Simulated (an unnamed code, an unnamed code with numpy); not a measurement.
## C: Seebeck coefficient, 900 K against p-type doping, fitted and tested on a withheld row

System: C, 2 C in the cell, space group Fd-3m. Cell as run: a = 2.517, b = 2.517, c = 2.517 Å, angles 60.0, 60.0, 60.0°, 2 atoms. From the study “Band extrema and thermoelectric coefficients of C”.

Method: DFT r2SCAN, scalar-relativistic, plane waves, PAW; PAW set soft_1 (unnamed code). Settings shared by all rows: cutoff 500 eV. Semilocal functionals usually give gaps that are too small, and light masses that are too light along with them. Without spin–orbit coupling the valence top is threefold; the coupling would split off one band and change the heavy-hole masses.

Boltzmann transport in rigid bands with a constant relaxation time, without phonon drag. Mean of the diagonal.

The table, with one value held back:

| p-type doping (cm⁻³) | Seebeck coefficient, 900 K (μV/K) |
| --- | --- |
| 1.000e17 | 864.9 |
| 1.000e18 | 666.5 |
| 3.000e18 | 572.0 |
| 1.000e19 | 468.9 |
| 3.000e19 | ? |
| 1.000e20 | 278.1 |
| 3.000e20 | 195.7 |
| 1.000e21 | 112.7 |

**Question.** Choose a law, fit it, and give the withheld Seebeck coefficient, 900 K (p-type doping = 3.000e19 cm⁻³).

**Law.** For a non-degenerate semiconductor the Seebeck coefficient moves by (k/e) ln 10 = 198 μV/K for each decade of carriers, a straight line in log10 n. Only rows with |S| over 200 μV/K (a picked bound, near the onset of degeneracy) and past any maximum of |S| are used. In symbols, S = c0 + c1 log10 n, with Seebeck coefficient, 900 K in μV/K.

**Fit.** Least squares on 5 rows: the means are 18.4954 for log10 n and 570.08 for the value; the sums about the means are Sxx = 5.00042 and Sxy = -979.044. So c1 = Sxy/Sxx = -195.792 and c0 = 570.08 − c1 × 18.4954 = 4191.34.

| p-type doping (cm⁻³) | log10 n | computed | fit | computed − fit |
| --- | --- | --- | --- | --- |
| 1.000e17 | 17 | 864.9 | 862.88 | 2.02 |
| 1.000e18 | 18 | 666.5 | 667.08 | -0.58 |
| 3.000e18 | 18.477 | 572.0 | 573.69 | -1.69 |
| 1.000e19 | 19 | 468.9 | 471.29 | -2.39 |
| 1.000e20 | 20 | 278.1 | 275.50 | 2.60 |

The slope is -196 μV/K a decade, 99 % of the non-degenerate 198.

**Prediction.** At p-type doping = 3.000e19 cm⁻³, log10 n = 19.477, so the law predicts 377.90 μV/K. The computed value is 376.1 μV/K, 1.80 below the prediction (0.5 % of it). The row lies between fitted rows, so this is an interpolation. The miss is about equal to the rms residual of the fit, 1.99.

Measured cost of this study's runs, whether or not they are used above (unnamed code, r2SCAN, C, 2 atoms, cutoff 500 eV), all on 4 threads of Intel Xeon at 2.50GHz (Skylake/Cascade Lake), shared host:

| run | k-mesh | dense mesh | runs | wall time |
| --- | --- | --- | --- | --- |
| SCF | 8×8×8 | – | 1 | 0.96 s |
| cell relaxation | 10×10×10 | – | 2 | 2.2 to 3.6 s each |
| SCF, dense-mesh levels and bands, from a saved state | 10×10×10 | 18×18×18 | 1 | 2.3 s |
| SCF and states at listed k-points, from a saved state | 10×10×10 | – | 3 | 1.3 to 1.7 s each |

Each time is that of one step. Some steps read the files of earlier runs, which need not all be listed here.

[Hosts, paths, dates, database ids (printed as entryN), source tags and the programs' standing remarks are cut or masked in the printed files.]
